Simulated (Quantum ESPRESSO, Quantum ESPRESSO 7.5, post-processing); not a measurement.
# 2H-WTe2, 1 layer, stepped through biaxial strain

Wanted: a table for 2H-WTe2, 1 layer against biaxial strain, and what can be fitted to it.

Main program and level: Quantum ESPRESSO 7.5; plane-wave DFT, PBE, GBRV ultrasoft pseudopotentials.

This is a report of a sequence of runs, with most program output left out.

## 1. The structure

The cell holds 3 atoms: 2 Te and 1 W. Its edges and angles: a = 3.550 Å, b = 3.550 Å, c = 18.984 Å, α = 90.0°, β = 90.0°, γ = 120.0°. It derives from WTe2. Vacuum lies along c.

Set-up: Cell and atoms are first relaxed; each strained cell is then held and the atoms relax in it. A periodic run with 15 Å of vacuum in the starting cell gives the vacuum levels, and bands follow along a path.

Members -2, -1, 0, 1 and 2 took the same steps and show in the table alone.

## 2. Relaxing cell and ions of the reference

What the set-up leaves free in this member is relaxed.

Input file ref.relax.in:

```
&control
  prefix = 'ref.relax'
  outdir = './out'
  pseudo_dir = './pseudo'
  nstep = 80
  forc_conv_thr = 0.0004
  calculation = 'vc-relax'
  etot_conv_thr = 1e-06
/
&system
  ibrav = 0
  nat = 3
  ntyp = 2
  ecutwfc = 50
  ecutrho = 250
  occupations = 'smearing'
  smearing = 'fd'
  degauss = 0.004
/
&electrons
  conv_thr = 1e-09
  mixing_beta = 0.4
  electron_maxstep = 120
  mixing_mode = 'plain'
/
&ions
/
&cell
  cell_dofree = '2Dxy'
  press_conv_thr = 0.3
/
ATOMIC_SPECIES
  Te  127.6000  te_pbe_v1.uspp.F.UPF
  W   183.8400  w_pbe_v1.2.uspp.F.UPF
CELL_PARAMETERS angstrom
  3.55000000000000 0.00000000000000 0.00000000000000
  -1.77500000000000 3.07439018343476 0.00000000000000
  0.00000000000000 0.00000000000000 18.98363184376602
ATOMIC_POSITIONS crystal
  Te  0.333333333300 0.666666666700 0.395077193960
  W   0.000000000000 0.000000000000 0.500000000000
  Te  0.333333333300 0.666666666700 0.604922806040
K_POINTS automatic
  12 12 1 0 0 0
```

The run is started by

```sh
$ OMP_NUM_THREADS=1 mpirun -n 4 pw.x -nk 4 -in ref.relax.in > ref.relax.out
```

Elapsed: 2.8 min, on 4 MPI ranks of Arm Neoverse V2, shared host; peak memory 1 GiB; 11 min of CPU time.

The steps of the relaxation:

```csv
step,energy less that of the first step (eV),largest force (eV/Å),volume (Å³)
1,0.0000,1.8792,207.19
2,-0.1424,1.4755,205.90
3,-0.2534,0.9733,204.71
4,-0.3232,0.1036,203.42
5,-0.3260,0.0382,203.84
6,-0.3292,0.0042,204.55
7,-0.3330,0.0150,205.61
8,-0.3368,0.0222,207.20
9,-0.3385,0.0127,209.15
10,-0.3385,0.0046,209.21
11,-0.3392,0.0046,209.21
```

```csv
cell as run,before,after,change
a (Å),3.550,3.567,+0.5 %
b (Å),3.550,3.567,+0.5 %
```

The atoms that moved most (Å, along periodic axes as changes of fractional coordinates times the final cell, across vacuum about the mean position):

```csv
atom,dx,dy,dz,length
Te3,0.000,0.000,-0.173,0.173
Te1,0.000,0.000,0.173,0.173
```

The relaxed structure:

```xyz
3
Lattice="3.5673 0.0000 0.0000 -1.7836 3.0893 0.0000 0.0000 0.0000 18.9836" Properties=species:S:1:pos:R:3
Te    0.0000    2.0596    7.6732
W     0.0000    0.0000    9.4918
Te    0.0000    2.0596   11.3104
```

 The last row is no step: it is a fresh SCF in the final cell with a new plane-wave basis, -1 meV from the row before.

Read from the output:

```
free energy  : -2886.4088 eV
Fermi energy : 1.296 eV
```

## 3. Relaxing the ions, -4 %

Input file m0.relax.in:

```
&control
  prefix = 'm0.relax'
  outdir = './out'
  pseudo_dir = './pseudo'
  nstep = 40
  forc_conv_thr = 0.0003
  calculation = 'relax'
  tstress = .true.
/
&system
  ibrav = 0
  nat = 3
  ntyp = 2
  ecutwfc = 50
  ecutrho = 250
  occupations = 'smearing'
  smearing = 'fd'
  degauss = 0.002
/
&electrons
  conv_thr = 1e-09
  mixing_beta = 0.4
  electron_maxstep = 120
  mixing_mode = 'plain'
/
&ions
/
ATOMIC_SPECIES
  Te  127.6000  te_pbe_v1.uspp.F.UPF
  W   183.8400  w_pbe_v1.2.uspp.F.UPF
CELL_PARAMETERS angstrom
  3.42456672000000 0.00000000000000 0.00000000000000
  -1.71228336000000 2.96576177664000 0.00000000000000
  0.00000000000000 0.00000000000000 18.98363184400000
ATOMIC_POSITIONS crystal
  Te  0.333333333300 0.666666666700 0.404200749900
  W   0.000000000000 0.000000000000 0.500000000000
  Te  0.333333333300 0.666666666700 0.595799250100
K_POINTS automatic
  12 12 1 0 0 0
```

The run is started by

```sh
$ OMP_NUM_THREADS=1 mpirun -n 4 pw.x -nk 4 -in m0.relax.in > m0.relax.out
```

Run time: 73 s. Hardware: 4 MPI ranks; peak memory 1 GiB.

The steps of the relaxation:

```csv
step,energy less that of the first step (eV),largest force (eV/Å)
1,0.0000,0.9504
2,-0.0308,0.6291
3,-0.0506,0.2942
4,-0.0565,0.0158
5,-0.0565,0.0004
```

The atoms that moved most (Å):

```csv
atom,dx,dy,dz,length
Te3,0.000,0.000,0.061,0.061
Te1,0.000,0.000,-0.061,0.061
```

Final coordinates:

```xyz
3
Lattice="3.4246 0.0000 0.0000 -1.7123 2.9658 0.0000 0.0000 0.0000 18.9836" Properties=species:S:1:pos:R:3
Te    0.0000    1.9772    7.6122
W     0.0000    0.0000    9.4918
Te    0.0000    1.9772   11.3715
```

The relaxation lowers the energy by 19 meV an atom.

Read from the output:

* free energy: -2886.2790 eV
* Fermi energy: 1.868 eV

## 4. Self-consistent run, -4 %

The self-consistent run of this member.

Input file m0.scf.in:

```
&control
  prefix = 'm0.scf'
  outdir = './out'
  pseudo_dir = './pseudo'
  calculation = 'scf'
  tprnfor = .true.
/
&system
  ibrav = 0
  nat = 3
  ntyp = 2
  ecutwfc = 40
  ecutrho = 200
  occupations = 'smearing'
  smearing = 'fd'
  degauss = 0.002
  nbnd = 17
/
&electrons
  conv_thr = 1e-09
  mixing_beta = 0.4
  electron_maxstep = 120
  mixing_mode = 'plain'
/
ATOMIC_SPECIES
  Te  127.6000  te_pbe_v1.uspp.F.UPF
  W   183.8400  w_pbe_v1.2.uspp.F.UPF
CELL_PARAMETERS angstrom
  3.42456672000000 0.00000000000000 0.00000000000000
  -1.71228336000000 2.96576177664000 0.00000000000000
  0.00000000000000 0.00000000000000 18.98363184400000
ATOMIC_POSITIONS crystal
  Te  0.333333333300 0.666666666700 0.400984918100
  W   0.000000000000 0.000000000000 0.500000000000
  Te  0.333333333300 0.666666666700 0.599015081900
K_POINTS automatic
  12 12 1 0 0 0
```

The run is started by

```sh
$ OMP_NUM_THREADS=1 mpirun -n 4 pw.x -nk 4 -in m0.scf.in > m0.scf.out
```

The job ended after 15 s (4 MPI ranks; peak memory 0.68 GiB).

Numbers from this step:

| Property | Result |
| --- | --- |
| free energy | -2886.2084 eV |
| Fermi energy | 1.867 eV |
| valence top, on the run's zero | 1.321 eV |
| conduction bottom, on the run's zero | 2.467 eV |
| gap by band count | 1.146 eV |

## 5. Potential by pp.x, -4 %

plot_num = 11 writes the bare and Hartree potential, from which vacuum levels or, in a crystal, the mean potential are read.

Input file m0.pot.in:

```
&inputpp
  prefix = 'm0.scf'
  outdir = './out'
  filplot = 'm0.pot.dat'
  plot_num = 11
/
```

The run is started by

```sh
$ OMP_NUM_THREADS=1 mpirun -n 4 pp.x -in m0.pot.in > m0.pot.out
```

It took 1 s on 4 MPI ranks; peak memory 0.13 GiB.

Numbers from this step:

```
slope of the potential above                                          : 2.01e-4 eV/Å
upper vacuum line continued to the top atoms, over the valence top    : 4.499 eV
slope of the potential below                                          : -1.72e-4 eV/Å
lower vacuum line continued to the bottom atoms, over the valence top : 4.499 eV
vacuum level at the upper face over the valence top of the mesh       : 4.500 eV
vacuum level at the lower face over the valence top of the mesh       : 4.500 eV
```

Electrostatic potential energy of an electron; zero at the highest filled level of the SCF mesh. The potential energy, planar mean by z:

z (Å), potential energy, planar mean (eV) and a bar from the least value:
```
      0.0        4.5 ##############
      0.5        4.5 ##############
      1.0        4.5 ##############
      1.5        4.5 ##############
      2.0        4.5 ##############
      2.5        4.5 ##############
      3.0        4.5 ##############
      3.5        4.5 ##############
      4.0        4.5 ##############
      4.5        4.5 ##############
      5.0        4.5 ##############
      5.5        4.3 #############
      6.0        3.7 #############
      6.5        1.4 ###########
      7.0        6.4 ###############
      7.5       22.1 ##############################
      8.0       14.4 #######################
      8.5       -2.8 #######
      9.0       -7.3 ##
      9.5      -10.0 
     10.0       -7.2 ###
     10.5       -2.5 #######
     11.0       15.0 #######################
     11.5       21.7 ##############################
     12.0        5.9 ###############
     12.5        1.5 ###########
     13.0        3.8 #############
     13.5        4.3 #############
     14.0        4.5 ##############
     14.5        4.5 ##############
     15.0        4.5 ##############
     15.5        4.5 ##############
     16.0        4.5 ##############
     16.5        4.5 ##############
     17.0        4.5 ##############
     17.5        4.5 ##############
     18.0        4.5 ##############
     18.5        4.5 ##############
```

## 6. Band structure, -4 %

Bands along a path place the edges.

m0.bands.in, as its differences from the input of step 4:

```diff
@@ -1,7 +1,6 @@
 &control
-  prefix = 'm0.scf'
+  prefix = 'm0.bands'
   outdir = './out'
   pseudo_dir = './pseudo'
-  calculation = 'scf'
-  tprnfor = .true.
+  calculation = 'bands'
 /
@@ -16,6 +15,6 @@
   degauss = 0.002
-  nbnd = 17
+  nbnd = 19
 /
 &electrons
-  conv_thr = 1e-09
+  conv_thr = 1e-07
   mixing_beta = 0.4
@@ -35,3 +34,7 @@
   Te  0.333333333300 0.666666666700 0.599015081900
-K_POINTS automatic
-  12 12 1 0 0 0
+K_POINTS crystal_b
+4
+  0.0000000000 0.0000000000 0.0000000000 12
+  0.5000000000 0.0000000000 0.0000000000 12
+  0.3333333333 0.3333333333 0.0000000000 12
+  0.0000000000 0.0000000000 0.0000000000 1
```

The run is started by

```sh
$ cp -r out/m0.scf.save out/m0.bands.save
$ cp out/m0.scf.xml out/m0.bands.xml
$ OMP_NUM_THREADS=1 mpirun -n 4 pw.x -nk 4 -in m0.bands.in > m0.bands.out
```

Elapsed: 14 s, on 4 MPI ranks; peak memory 0.33 GiB.

This step gave:

* conduction bottom, on the run's zero: 2.413 eV
* gap by band count: 1.092 eV

Band numbers count within the set of bands kept for display. Electronic bands along the path, in eV, zero at the highest filled level of the SCF mesh; v1 is the highest filled band, c1 the lowest empty one:

```csv
point,v4,v3,v2,v1,c1,c2,c3,c4
Γ,-1.52,-0.95,-0.59,-0.59,3.43,3.43,3.60,3.63
halfway,-1.70,-1.59,-1.09,-0.79,1.40,2.42,2.45,3.90
M,-2.30,-2.19,-1.11,-0.18,1.97,2.16,3.26,3.29
halfway,-3.01,-2.52,-2.13,-0.29,1.91,2.36,2.59,3.52
K,-3.58,-3.21,-2.18,0.00,1.55,1.67,3.00,3.91
halfway,-2.77,-1.71,-1.21,-0.50,1.15,2.11,2.19,3.72
Γ,-1.52,-0.95,-0.59,-0.59,3.43,3.43,3.60,3.63
```

Along this path the valence top lies at K and the conduction bottom between K and Γ.

## 7. Relaxing the ions, -3 %

Input file m1.relax.in:

```
&control
  prefix = 'm1.relax'
  outdir = './out'
  pseudo_dir = './pseudo'
  nstep = 40
  forc_conv_thr = 0.0003
  calculation = 'relax'
  tstress = .true.
/
&system
  ibrav = 0
  nat = 3
  ntyp = 2
  ecutwfc = 50
  ecutrho = 250
  occupations = 'smearing'
  smearing = 'fd'
  degauss = 0.002
/
&electrons
  conv_thr = 1e-09
  mixing_beta = 0.4
  electron_maxstep = 120
  mixing_mode = 'plain'
/
&ions
/
ATOMIC_SPECIES
  Te  127.6000  te_pbe_v1.uspp.F.UPF
  W   183.8400  w_pbe_v1.2.uspp.F.UPF
CELL_PARAMETERS angstrom
  3.46023929000000 0.00000000000000 0.00000000000000
  -1.73011964500000 2.99665512848000 0.00000000000000
  0.00000000000000 0.00000000000000 18.98363184400000
ATOMIC_POSITIONS crystal
  Te  0.333333333300 0.666666666700 0.404200749900
  W   0.000000000000 0.000000000000 0.500000000000
  Te  0.333333333300 0.666666666700 0.595799250100
K_POINTS automatic
  12 12 1 0 0 0
```

The run is started by

```sh
$ OMP_NUM_THREADS=1 mpirun -n 4 pw.x -nk 4 -in m1.relax.in > m1.relax.out
```

Run time: 75 s. Hardware: 4 MPI ranks; peak memory 1 GiB.

Step by step:

```csv
step,energy less that of the first step (eV),largest force (eV/Å)
1,0.0000,0.6897
2,-0.0164,0.4650
3,-0.0271,0.2272
4,-0.0307,0.0093
5,-0.0307,0.0002
```

The atoms that moved most (Å):

```csv
atom,dx,dy,dz,length
Te1,0.000,0.000,-0.045,0.045
Te3,0.000,0.000,0.045,0.045
```

The relaxed structure:

```cif
data_structure
_symmetry_space_group_name_H-M 'P 1'
_symmetry_Int_Tables_number 1
_cell_length_a 3.4602
_cell_length_b 3.4602
_cell_length_c 18.9836
_cell_angle_alpha 90.000
_cell_angle_beta 90.000
_cell_angle_gamma 120.000
_cell_volume 196.84
loop_
_atom_site_label
_atom_site_type_symbol
_atom_site_fract_x
_atom_site_fract_y
_atom_site_fract_z
_atom_site_occupancy
Te1 Te 0.33333 0.66667 0.40181 1
W2 W 0.00000 0.00000 0.50000 1
Te3 Te 0.33333 0.66667 0.59819 1
```

The relaxation lowers the energy by 10 meV an atom.

Numbers from this step:

| Item | Value |
| --- | --- |
| free energy | -2886.3363 eV |
| Fermi energy | 1.729 eV |

## 8. Self-consistent run, -3 %

Input file m1.scf.in:

```
&control
  prefix = 'm1.scf'
  outdir = './out'
  pseudo_dir = './pseudo'
  calculation = 'scf'
  tprnfor = .true.
/
&system
  ibrav = 0
  nat = 3
  ntyp = 2
  ecutwfc = 40
  ecutrho = 200
  occupations = 'smearing'
  smearing = 'fd'
  degauss = 0.002
  nbnd = 17
/
&electrons
  conv_thr = 1e-09
  mixing_beta = 0.4
  electron_maxstep = 120
  mixing_mode = 'plain'
/
ATOMIC_SPECIES
  Te  127.6000  te_pbe_v1.uspp.F.UPF
  W   183.8400  w_pbe_v1.2.uspp.F.UPF
CELL_PARAMETERS angstrom
  3.46023929000000 0.00000000000000 0.00000000000000
  -1.73011964500000 2.99665512848000 0.00000000000000
  0.00000000000000 0.00000000000000 18.98363184400000
ATOMIC_POSITIONS crystal
  Te  0.333333333300 0.666666666700 0.401811099600
  W   0.000000000000 0.000000000000 0.500000000000
  Te  0.333333333300 0.666666666700 0.598188900400
K_POINTS automatic
  12 12 1 0 0 0
```

The run is started by

```sh
$ OMP_NUM_THREADS=1 mpirun -n 4 pw.x -nk 4 -in m1.scf.in > m1.scf.out
```

Wall time 15 s (4 MPI ranks); peak memory 0.48 GiB.

This step gave:

```
free energy                          : -2886.2657 eV
Fermi energy                         : 1.728 eV
valence top, on the run's zero       : 1.185 eV
conduction bottom, on the run's zero : 2.370 eV
gap by band count                    : 1.185 eV
```

## 9. Relaxation with pw.x, 3 %

Input file m7.relax.in:

```
&control
  prefix = 'm7.relax'
  outdir = './out'
  pseudo_dir = './pseudo'
  nstep = 40
  forc_conv_thr = 0.0003
  calculation = 'relax'
  tstress = .true.
/
&system
  ibrav = 0
  nat = 3
  ntyp = 2
  ecutwfc = 50
  ecutrho = 250
  occupations = 'smearing'
  smearing = 'fd'
  degauss = 0.002
/
&electrons
  conv_thr = 1e-09
  mixing_beta = 0.4
  electron_maxstep = 120
  mixing_mode = 'plain'
/
&ions
/
ATOMIC_SPECIES
  Te  127.6000  te_pbe_v1.uspp.F.UPF
  W   183.8400  w_pbe_v1.2.uspp.F.UPF
CELL_PARAMETERS angstrom
  3.67427471000000 0.00000000000000 0.00000000000000
  -1.83713735500000 3.18201523952000 0.00000000000000
  0.00000000000000 0.00000000000000 18.98363184400000
ATOMIC_POSITIONS crystal
  Te  0.333333333300 0.666666666700 0.404200749900
  W   0.000000000000 0.000000000000 0.500000000000
  Te  0.333333333300 0.666666666700 0.595799250100
K_POINTS automatic
  12 12 1 0 0 0
```

The run is started by

```sh
$ OMP_NUM_THREADS=1 mpirun -n 4 pw.x -nk 4 -in m7.relax.in > m7.relax.out
```

Run time: 83 s. Hardware: 4 MPI ranks; peak memory 1 GiB; 5.5 min of CPU time.

Step by step:

```csv
step,energy less that of the first step (eV),largest force (eV/Å)
1,0.0000,0.5483
2,-0.0108,0.4035
3,-0.0187,0.2389
4,-0.0229,0.0103
5,-0.0229,0.0002
```

The atoms that moved most (Å):

```csv
atom,dx,dy,dz,length
Te1,0.000,0.000,0.041,0.041
Te3,0.000,0.000,-0.041,0.041
```

Final coordinates:

```xyz
3
Lattice="3.6743 0.0000 0.0000 -1.8371 3.1820 0.0000 0.0000 0.0000 18.9836" Properties=species:S:1:pos:R:3
Te    0.0000    2.1213    7.7142
W     0.0000    0.0000    9.4918
Te    0.0000    2.1213   11.2695
```

The relaxation lowers the energy by 8 meV an atom.

This step gave:

| Item | Value |
| --- | --- |
| free energy | -2886.3523 eV |
| Fermi energy | 0.7431 eV |

## 10. Self-consistent run, 3 %

Input file m7.scf.in:

```
&control
  prefix = 'm7.scf'
  outdir = './out'
  pseudo_dir = './pseudo'
  calculation = 'scf'
  tprnfor = .true.
/
&system
  ibrav = 0
  nat = 3
  ntyp = 2
  ecutwfc = 40
  ecutrho = 200
  occupations = 'smearing'
  smearing = 'fd'
  degauss = 0.002
  nbnd = 17
/
&electrons
  conv_thr = 1e-09
  mixing_beta = 0.4
  electron_maxstep = 120
  mixing_mode = 'plain'
/
ATOMIC_SPECIES
  Te  127.6000  te_pbe_v1.uspp.F.UPF
  W   183.8400  w_pbe_v1.2.uspp.F.UPF
CELL_PARAMETERS angstrom
  3.67427471000000 0.00000000000000 0.00000000000000
  -1.83713735500000 3.18201523952000 0.00000000000000
  0.00000000000000 0.00000000000000 18.98363184400000
ATOMIC_POSITIONS crystal
  Te  0.333333333300 0.666666666700 0.406359469300
  W   0.000000000000 0.000000000000 0.500000000000
  Te  0.333333333300 0.666666666700 0.593640530700
K_POINTS automatic
  12 12 1 0 0 0
```

The run is started by

```sh
$ OMP_NUM_THREADS=1 mpirun -n 4 pw.x -nk 4 -in m7.scf.in > m7.scf.out
```

It took 15 s on 4 MPI ranks; peak memory 0.86 GiB; 59 s of CPU time.

Numbers from this step:

```
free energy                          : -2886.2812 eV
Fermi energy                         : 0.7425 eV
valence top, on the run's zero       : 0.3538 eV
conduction bottom, on the run's zero : 1.131 eV
gap by band count                    : 0.7773 eV
```

## 11. Relaxing the ions, 4 %

Input file m8.relax.in:

```
&control
  prefix = 'm8.relax'
  outdir = './out'
  pseudo_dir = './pseudo'
  nstep = 40
  forc_conv_thr = 0.0003
  calculation = 'relax'
  tstress = .true.
/
&system
  ibrav = 0
  nat = 3
  ntyp = 2
  ecutwfc = 50
  ecutrho = 250
  occupations = 'smearing'
  smearing = 'fd'
  degauss = 0.002
/
&electrons
  conv_thr = 1e-09
  mixing_beta = 0.4
  electron_maxstep = 120
  mixing_mode = 'plain'
/
&ions
/
ATOMIC_SPECIES
  Te  127.6000  te_pbe_v1.uspp.F.UPF
  W   183.8400  w_pbe_v1.2.uspp.F.UPF
CELL_PARAMETERS angstrom
  3.70994728000000 0.00000000000000 0.00000000000000
  -1.85497364000000 3.21290859136000 0.00000000000000
  0.00000000000000 0.00000000000000 18.98363184400000
ATOMIC_POSITIONS crystal
  Te  0.333333333300 0.666666666700 0.404200749900
  W   0.000000000000 0.000000000000 0.500000000000
  Te  0.333333333300 0.666666666700 0.595799250100
K_POINTS automatic
  12 12 1 0 0 0
```

The run is started by

```sh
$ OMP_NUM_THREADS=1 mpirun -n 4 pw.x -nk 4 -in m8.relax.in > m8.relax.out
```

Elapsed: 81 s, on 4 MPI ranks; peak memory 1.1 GiB; 5.4 min of CPU time.

Relaxation path:

```csv
step,energy less that of the first step (eV),largest force (eV/Å)
1,0.0000,0.7060
2,-0.0179,0.5258
3,-0.0314,0.3189
4,-0.0390,0.0092
5,-0.0390,0.0003
```

The atoms that moved most (Å):

```csv
atom,dx,dy,dz,length
Te1,0.000,0.000,0.054,0.054
Te3,0.000,0.000,-0.054,0.054
```

The relaxed structure:

```
CELL_PARAMETERS angstrom
3.70995 0.00000 0.00000
-1.85497 3.21291 0.00000
0.00000 0.00000 18.98363
ATOMIC_POSITIONS crystal
Te 0.33333 0.66667 0.40704
W 0.00000 0.00000 0.50000
Te 0.33333 0.66667 0.59296
```

The relaxation lowers the energy by 13 meV an atom.

This step gave:

* free energy: -2886.3082 eV
* Fermi energy: 0.5698 eV

## 12. SCF with pw.x, 4 %

Input file m8.scf.in:

```
&control
  prefix = 'm8.scf'
  outdir = './out'
  pseudo_dir = './pseudo'
  calculation = 'scf'
  tprnfor = .true.
/
&system
  ibrav = 0
  nat = 3
  ntyp = 2
  ecutwfc = 40
  ecutrho = 200
  occupations = 'smearing'
  smearing = 'fd'
  degauss = 0.002
  nbnd = 17
/
&electrons
  conv_thr = 1e-09
  mixing_beta = 0.4
  electron_maxstep = 120
  mixing_mode = 'plain'
/
ATOMIC_SPECIES
  Te  127.6000  te_pbe_v1.uspp.F.UPF
  W   183.8400  w_pbe_v1.2.uspp.F.UPF
CELL_PARAMETERS angstrom
  3.70994728000000 0.00000000000000 0.00000000000000
  -1.85497364000000 3.21290859136000 0.00000000000000
  0.00000000000000 0.00000000000000 18.98363184400000
ATOMIC_POSITIONS crystal
  Te  0.333333333300 0.666666666700 0.407035789100
  W   0.000000000000 0.000000000000 0.500000000000
  Te  0.333333333300 0.666666666700 0.592964210900
K_POINTS automatic
  12 12 1 0 0 0
```

The run is started by

```sh
$ OMP_NUM_THREADS=1 mpirun -n 4 pw.x -nk 4 -in m8.scf.in > m8.scf.out
```

Elapsed: 15 s, on 4 MPI ranks; peak memory 0.86 GiB.

Numbers from this step:

| Item | Value |
| --- | --- |
| free energy | -2886.2372 eV |
| Fermi energy | 0.5693 eV |
| valence top, on the run's zero | 0.2140 eV |
| conduction bottom, on the run's zero | 0.9240 eV |
| gap by band count | 0.7100 eV |

## 13. The series side by side

The series in one table, energies over the lowest:

```csv
biaxial strain,energy (eV),gap along the path (eV),upper vacuum level over the valence top of the mesh (eV),lower vacuum level over that top (eV)
-4 %,0.1298,1.092,4.5,4.5
-3 %,0.0726,1.133,4.528,4.529
-2 %,0.0325,1.174,4.561,4.561
-1 %,0.0087,1.155,4.598,4.598
0 %,0.0000,1.043,4.638,4.638
1 %,0.0056,0.9437,4.682,4.682
2 %,0.0247,0.8551,4.729,4.729
3 %,0.0566,0.7773,4.78,4.78
4 %,0.1006,0.71,4.832,4.832
```

## 14. The arithmetic

A parabola through the energies within ±2 % has E = 71.52 eV × ε² -0.189 eV × ε; for the curvature, over A = 11.020 Å² this is 71.52 × 1/11.020 × 16.02 = 104 N/m.

## 15. What came out

```json
{
  "C11 + C12": "104 N/m",
  "gap along the path, at -4 % and at 4 %": "1.09, 0.71 eV",
  "upper vacuum level over the valence top of the mesh, at -4 % and at 4 %": "4.50, 4.83 eV",
  "lower vacuum level over that top, at -4 % and at 4 %": "4.50, 4.83 eV"
}
```

The series holds 9 members; C11 + C12: 104 N/m (PBE, GBRV ultrasoft). The energy is lowest near zero strain. From -4 % to 4 % the gap along the path goes from 1.09 to 0.71 eV by way of 1.17 at -2 %. From -4 % to 4 % the upper vacuum level over the valence top of the mesh rises from 4.50 to 4.83 eV. From -4 % to 4 % the lower vacuum level over that top rises from 4.50 to 4.83 eV. Semilocal gaps are too small; the 1×1 cell can't ripple over many cells under compression as a free sheet would. No spin-orbit coupling.

[Logs are printed without paths, hosts, clocks, repeated set-up lines and the standing remarks that a program may print on its own settings, such as how far it seeks lower states.]

[Hosts, paths, dates, database ids (printed as entryN), source tags and the programs' standing remarks are cut or masked in the printed files.]

[Maps of the electrostatic potential energy from the unnamed code leave out the sawtooth potential of an applied field or a dipole correction, so their vacuum need not be flat; planar profiles and work functions include it.]
